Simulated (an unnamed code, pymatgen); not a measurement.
# What cell gives these lines?

The list is the powder pattern of one crystalline phase, taken with X-rays of λ = 1.2398 Å. Its formula is Sr2CuS2Br2.

Calculated pattern (pymatgen): kinematic powder X-ray diffraction, neutral independent atoms without anomalous dispersion, Lorentz-polarisation factor of an unpolarised beam without monochromator, no thermal factor. Listed are lines of intensity 0.5 or more between 0° and 55°, the first 20.

2θ in degrees (relative intensity): 8.644 (3.5), 17.338 (0.7), 20.429 (1.5), 22.283 (73), 23.941 (11), 26.134 (10), 26.917 (100), 28.371 (19), 31.718 (55), 34.562 (3.3), 34.605 (3.1), 35.090 (1.8), 36.370 (0.6), 38.024 (0.6), 41.547 (10), 42.071 (55), 42.892 (4.2), 44.273 (4.0), 45.469 (18), 47.611 (2.6)

Find the lattice, the cell and the symmetry.

A cell with tetragonal axes accounts for every line: 1/d² = (h² + k²)/a² + l²/c². Least squares over the listed lines gives 1/a² = 0.048583 and 1/c² = 0.003695 Å⁻².

```
2θ (°)  1/d² obs     hkl  1/d² calc
 8.644   0.01478     002    0.01478
17.338   0.05912     004    0.05912
20.429   0.08184     103    0.08184
22.283   0.09717     110    0.09717
23.941   0.11195     112    0.11195
26.134   0.13302     006    0.13302
26.917   0.14096     105    0.14096
28.371   0.15628     114    0.15629
31.718   0.19433     200    0.19433
34.562   0.22964     107    0.22964
34.605   0.23019     116    0.23019
35.090   0.23648     008    0.23648
36.370   0.25346     204    0.25345
38.024   0.27617     213    0.27617
41.547   0.32735     206    0.32735
42.071   0.33529     215    0.33529
42.892   0.34788     109    0.34788
44.273   0.36950  0 0 10    0.36950
45.469   0.38866     220    0.38866
47.611   0.42397     217    0.42397
```

Cell: a = 4.5369 Å, c = 16.4510 Å; volume 338.6 Å³.

All indices obey h+k+l=2n, so the lattice is body-centred (I). The space group sets no further condition on zones or rows. Absences alone leave I4, I-4, I4/m, I422, I4mm, I-4m2, I-42m and I4/mmm; intensities must choose among them.

In the model, 2 formula units of Sr2CuS2Br2 fill the cell, 24.2 Å³ a site, density 4.54 g/cm³.

Structure used (Sr2CuS2Br2, I4/mmm (no. 139)):

| site | atom | x | y | z |
| --- | --- | --- | --- | --- |
| 4e | Sr | 1/2 | 1/2 | 0.1205 |
| 4e | Br | 1/2 | 1/2 | 0.3123 |
| 2a | Cu | 0 | 0 | 0 |
| 4c | S | 1/2 | 0 | 0 |

A made-up structure: cell and coordinates come from a PBEsol relaxation of a made-up starting structure.

Wall times of the underlying runs (Sr2CuS2Br2), all on 4 threads of Arm Neoverse V1, shared host:

| program | run | level | atoms | k-mesh | cutoff | wall time |
| --- | --- | --- | --- | --- | --- | --- |
| pymatgen | X-ray powder pattern | – | – | – | – | 1.6 s |
| unnamed code | cell relaxation | PBEsol, spin-polarised | 7 | 9×9×9 | 420 eV | 2.9 min |

[Logs are printed without paths, hosts, clocks, repeated set-up lines and the standing remarks that a program may print on its own settings, such as how far it seeks lower states.]

[A formula made up here can match a known compound.]
